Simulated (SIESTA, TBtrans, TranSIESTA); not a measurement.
# 2 layers of 2H-MoS2 between Sc(111) leads, the lead typed as fcc: electron transport, part 2 of 2

A study of how the conductance of 2 layers of 2H-MoS2 between Sc(111) leads, the lead typed as fcc changes with the level of theory. The current runs along the third cell vector; the first and last atoms are layers of the leads.

SIESTA 5.4.2, TranSIESTA 5.4.2 and TBtrans 5.4.2; PBE, numerical atomic orbitals (DZP), PseudoDojo norm-conserving files converted to PSML; other levels are named step by step (the session's first sound run).

So far, transmission at the Fermi level: step 4 (transmission at zero bias, case PBE, DZP) 0.258; step 6 (case basis SZP) 0.263; step 8 (LDA PseudoDojo norm-conserving, case functional LDA) 0.268; step 10 (case basis TZP) 0.246.

## Step 12: Levels compared

This step: transmission of one junction over levels of basis, functional and code, with cost (SIESTA post-processed).

The levels are set side by side. They share one geometry, unless a row names other leads, so they differ by the settings that each row names.

Times from shared hosts. Ladder, by row:

```csv
level,program,"T at E_F, sum over listed spins",conductance (G0),r.m.s. of T(E) from the first row,"core-minutes, all zero-bias steps"
"PBE, DZP",TBtrans,0.2582,0.2462,0,25.23
basis SZP,TBtrans,0.2627,0.2508,0.01919,9.32
functional LDA,TBtrans,0.2682,0.2524,0.02031,24.8
basis TZP,TBtrans,0.2462,0.2366,0.01265,84.87
```

1e-10 stands for smaller values and for energies where a level's lead has no channel. The transmission by energy, zero at the Fermi level:

```csv
energy (eV),"PBE, DZP",basis SZP,functional LDA,basis TZP
-1.000,0.00398,0.00377,0.00522,0.00392
-0.920,0.00946,0.00442,0.00666,0.00733
-0.800,0.00210,0.00189,0.00278,0.00205
-0.680,0.00148,0.00137,0.00194,0.00142
-0.600,0.00157,0.00137,0.00229,0.00152
-0.520,0.00100,2.6e-5,9.9e-6,5.7e-4
-0.400,0.00455,0.00293,0.00497,0.00352
-0.280,0.00649,0.00663,0.00628,0.00571
-0.200,0.0206,0.0171,0.0263,0.0183
-0.120,0.0585,0.0704,0.0742,0.0534
0.000,0.258,0.263,0.268,0.246
0.080,0.320,0.308,0.312,0.320
0.120,0.292,0.300,0.311,0.284
0.200,0.113,0.0992,0.0945,0.0992
0.280,0.0792,0.0869,0.0912,0.0833
0.360,0.126,0.116,0.149,0.118
0.400,0.104,0.0901,0.127,0.120
0.520,0.114,0.0673,0.115,0.126
0.600,0.132,0.106,0.116,0.132
0.680,0.149,0.129,0.202,0.185
0.800,0.254,0.217,0.296,0.261
0.920,0.252,0.223,0.224,0.194
1.000,0.237,0.224,0.231,0.206
```

## Step 13: The electrode run with other settings

This step: PBE, numerical atomic orbitals (DZP), PseudoDojo norm-conserving files converted to PSML; periodic bulk run (SIESTA 5.4.2).

System of this step: principal layer of the lead. The cell holds 3 atoms: 3 Sc. Its edges and angles: a = 3.267 Å, b = 3.267 Å, c = 8.802 Å, α = 90.0°, β = 90.0°, γ = 60.0°. The structure's axis is c.

Contents of ELEC.fdf:

```
SystemLabel ELEC
NumberOfAtoms 3
NumberOfSpecies 3
%block ChemicalSpeciesLabel
  1 21 Sc
  2 16 S
  3 42 Mo
%endblock ChemicalSpeciesLabel
LatticeConstant 1.0 Ang
%block LatticeVectors
  3.266833 0.000000 0.000000
  1.633417 2.829161 0.000000
  0.000000 0.000000 8.802300
%endblock LatticeVectors
AtomicCoordinatesFormat Ang
%block AtomicCoordinatesAndAtomicSpecies
  0.000000 0.000000 1.333679 1
  1.633417 0.943054 4.001037 1
  3.266833 1.886107 6.668396 1
%endblock AtomicCoordinatesAndAtomicSpecies
XC.Functional GGA
XC.Authors PBE
PAO.BasisSize DZP
PAO.EnergyShift 0.01 Ry
PAO.SplitNorm 0.15
Mesh.Cutoff 300 Ry
ElectronicTemperature 300 K
Spin non-polarized
MaxSCFIterations 75
SCF.MustConverge true
SCF.DM.Tolerance 0.0001
SCF.H.Tolerance 0.001 eV
SCF.Mixer.Method Pulay
SCF.Mixer.Weight 0.05
SCF.Mixer.History 10
WriteMullikenPop 1
%block kgrid.MonkhorstPack
  8 0 0 0.0
  0 8 0 0.0
  0 0 12 0.0
%endblock kgrid.MonkhorstPack
Diag.ParallelOverK true
TS.HS.Save true
TS.DE.Save true
```

Started as:

```console
$ OMP_NUM_THREADS=1 mpirun -n 4 siesta ELEC.fdf > dzp.v0.lead.out
```

Wall time 9 s (4 MPI ranks of Arm Neoverse V2, shared host); peak memory 0.75 GiB.

The run finished. A setting was moved off its sound value on purpose, so it serves as a test and not as the result.

The fault put into the input: an electrode period that doesn't match its atoms (period = 8.8023).

The electrode cell no longer repeats the junction's end layers, so its self-energy belongs to another crystal; the period must be that of the atoms.

## Step 14: The junction at zero bias, case period 8.8023 Å

This step: PBE, numerical atomic orbitals (DZP), PseudoDojo norm-conserving files converted to PSML; open system by non-equilibrium Green functions (TranSIESTA 5.4.2).

System of this step: 2 layers of 2H-MoS2 between Sc(111) leads, the lead typed as fcc. The cell holds 19 atoms: 13 Sc, 4 S and 2 Mo. Its edges and angles: a = 3.267 Å, b = 3.267 Å, c = 45.848 Å, α = 90.0°, β = 90.0°, γ = 60.0°. Regions: left electrode layer, 3 atoms (3 Sc); scattering region, 13 atoms (7 Sc, 4 S and 2 Mo); right electrode layer, 3 atoms (3 Sc). The structure's axis is c.

Changed here: period 8.8023 Å.

Contents of DEV.fdf:

```
SystemLabel DEV
NumberOfAtoms 19
NumberOfSpecies 3
%block ChemicalSpeciesLabel
  1 21 Sc
  2 16 S
  3 42 Mo
%endblock ChemicalSpeciesLabel
LatticeConstant 1.0 Ang
%block LatticeVectors
  3.266833 0.000000 0.000000
  1.633417 2.829161 0.000000
  0.000000 0.000000 45.848299
%endblock LatticeVectors
AtomicCoordinatesFormat Ang
%block AtomicCoordinatesAndAtomicSpecies
  0.000000 0.000000 1.333679 1
  1.633417 0.943054 4.001037 1
  3.266833 1.886107 6.668396 1
  0.000000 0.000000 9.335754 1
  1.633417 0.943054 12.003112 1
  3.266833 1.886107 14.670470 1
  0.000000 0.000000 16.970470 2
  1.633417 0.943054 18.530470 3
  0.000000 0.000000 20.090470 2
  1.633417 0.943054 23.090470 2
  0.000000 0.000000 24.650470 3
  1.633417 0.943054 26.210470 2
  3.266833 1.886107 28.510470 1
  0.000000 0.000000 31.177829 1
  1.633417 0.943054 33.845187 1
  3.266833 1.886107 36.512545 1
  0.000000 0.000000 39.179903 1
  1.633417 0.943054 41.847262 1
  3.266833 1.886107 44.514620 1
%endblock AtomicCoordinatesAndAtomicSpecies
XC.Functional GGA
XC.Authors PBE
PAO.BasisSize DZP
PAO.EnergyShift 0.01 Ry
PAO.SplitNorm 0.15
Mesh.Cutoff 300 Ry
ElectronicTemperature 300 K
Spin non-polarized
MaxSCFIterations 75
SCF.MustConverge true
SCF.DM.Tolerance 0.002
SCF.H.Tolerance 0.03 eV
TS.SCF.DM.Tolerance 0.0001
TS.SCF.H.Tolerance 2.205e-04 Ry
SCF.Mixer.Method Pulay
SCF.Mixer.Weight 0.05
SCF.Mixer.History 10
WriteMullikenPop 1
%block kgrid.MonkhorstPack
  8 0 0 0.0
  0 8 0 0.0
  0 0 2 0.0
%endblock kgrid.MonkhorstPack
%block TS.Elecs
  Left
  Right
%endblock TS.Elecs
%block TS.Elec.Left
  HS ELEC.TSHS
  DM-init bulk
  chemical-potential Left
  semi-inf-direction -A3
  electrode-position 1
  bulk true
  Eta 0.0001 eV
  Out-of-core true
  tbt.Out-of-core false
%endblock TS.Elec.Left
%block TS.Elec.Right
  HS ELEC.TSHS
  DM-init bulk
  chemical-potential Right
  semi-inf-direction +A3
  electrode-position end -1
  bulk true
  Eta 0.0001 eV
  Out-of-core true
  tbt.Out-of-core false
%endblock TS.Elec.Right
%block TS.ChemPots
  Left
  Right
%endblock TS.ChemPots
%block TS.ChemPot.Left
  mu V/2
  contour.eq
    begin
      C-Left
      T-Left
    end
%endblock TS.ChemPot.Left
%block TS.Contour.C-Left
  part circle
  from -80.0 eV + V/2 to -10 kT + V/2
  points 40
  method g-legendre
%endblock TS.Contour.C-Left
%block TS.Contour.T-Left
  part tail
  from prev to inf
  points 10
  method g-fermi
%endblock TS.Contour.T-Left
%block TS.ChemPot.Right
  mu -V/2
  contour.eq
    begin
      C-Right
      T-Right
    end
%endblock TS.ChemPot.Right
%block TS.Contour.C-Right
  part circle
  from -80.0 eV - V/2 to -10 kT - V/2
  points 40
  method g-legendre
%endblock TS.Contour.C-Right
%block TS.Contour.T-Right
  part tail
  from prev to inf
  points 10
  method g-fermi
%endblock TS.Contour.T-Right
TS.Elecs.Neglect.Principal true
TS.Contours.Eq.Pole 2.5 eV
%block TS.Contours.nEq
  neq
%endblock TS.Contours.nEq
%block TS.Contour.nEq.neq
  part line
  from -|V|/2 - 5 kT to |V|/2 + 5 kT
  delta 0.02 eV
  method mid-rule
%endblock TS.Contour.nEq.neq
Diag.ParallelOverK true
SaveElectrostaticPotential true
DM.UseSaveDM true
SolutionMethod transiesta
TS.Voltage 0 eV
TS.SCF.dQ.Converge false
TS.Contours.nEq.Eta 0.005 eV
```

Started as:

```console
$ OMP_NUM_THREADS=1 mpirun -n 4 siesta DEV.fdf > dzp.v0.scf0.out
```

Wall time 4 min (4 MPI ranks); peak memory 1.1 GiB.

The run finished; it serves as a test, and its numbers are not taken as the result.

Side by side:

```csv
quantity,this run,sound run,difference
excess charge of the open region (e),1.55,-1.130e-4,1.55
```

The two runs differ clearly in the excess charge of the open region: 1.55 e against -1.1e-4 e.

## Step 15: T(E) at 0 V, case period 8.8023 Å

This step: PBE, numerical atomic orbitals (DZP), PseudoDojo norm-conserving files converted to PSML; open system by non-equilibrium Green functions (TBtrans 5.4.2).

Contents of TBT.fdf:

```
TS.Voltage 0 eV
%block TBT.k
  16 0 0 0.0
  0 16 0 0.0
  0 0 1 0.0
%endblock TBT.k
%block TBT.Contour.line
  from -1.02 eV to 1.02 eV
  delta 0.04 eV
  method mid-rule
%endblock TBT.Contour.line
TBT.T.Bulk true
TBT.DOS.Gf true
TBT.T.Eig 0
TBT.Elecs.Eta 0.0001 eV
%include DEV.fdf
```

Started as:

```console
$ OMP_NUM_THREADS=1 mpirun -n 4 tbtrans TBT.fdf > dzp.v0.tbt0.out
```

The job ended after 32 s (4 MPI ranks; peak memory 0.21 GiB).

The run finished; it serves as a test, and its numbers are not taken as the result.

Side by side:

```csv
quantity,this run,sound run,difference
transmission at the Fermi level,0.15068,0.25816,-0.107
open channels of the lead,0.35084,1.0648,-0.714
conductance (G₀),0.12117,0.24621,-0.125
conductance per area (S/m²),1.016e14,2.064e14,-1.0e14
```

The two runs differ clearly in the open channels of the lead: 0.351 against 1.06.

## Step 16: What came out

```yaml
conductance_pbe_dzp: 0.246 G₀
conductance_basis_szp: 0.251 G₀
conductance_functional_lda: 0.252 G₀
conductance_basis_tzp: 0.237 G₀
```

The conductance is 0.246 G0 by PBE, DZP and spans 0.237 (basis TZP) to 0.252 G0 (functional LDA) over the 4 levels of the ladder counted here; side tests aren't counted. So the choice hardly matters here. In the case PBE, DZP the junction passes 22 % of what the lead's channels allow. Among rungs that give a conductance the cost spans 9.3 to 85 core-minutes on shared hosts, where costs within about 30 % count as alike and the number of cycles enters too; among the ladder's rungs the cheapest within 10 % of the conductance by PBE, DZP is basis SZP, a match at the Fermi level that need not hold over the whole curve. The geometry stands as built, unrelaxed; at zero bias the first case bears forces up to 0.99 eV/Å on atoms away from the electrode layers. In the case basis SZP T(E) doesn't run one way near the Fermi level; it lies from 0.092 to 0.32 within 0.08 eV. The transverse mesh and the energy step were not refined, so the conductance is not shown to be converged. TranSIESTA warns that the electrodes have fewer than the 20 k-points along the current that it recommends. The lead is a hypothetical phase: fcc is not the stable structure of Sc; it was chosen to match the sheet's lattice. The spacings between layers are typed values. The film is strained to the lead's lattice, with one termination and registry. Of the session's 18 records, 4 are not shown: repeated electrode runs and relaxations, cycles of the same form as earlier ones, some side tests of settings, or summaries that rest on unsound runs.

[Logs are printed without paths, hosts, clocks, repeated set-up lines and the standing remarks that a program may print on its own settings, such as how far it seeks lower states.]

[Hosts, paths, dates, database ids (printed as entryN), source tags and the programs' standing remarks are cut or masked in the printed files.]
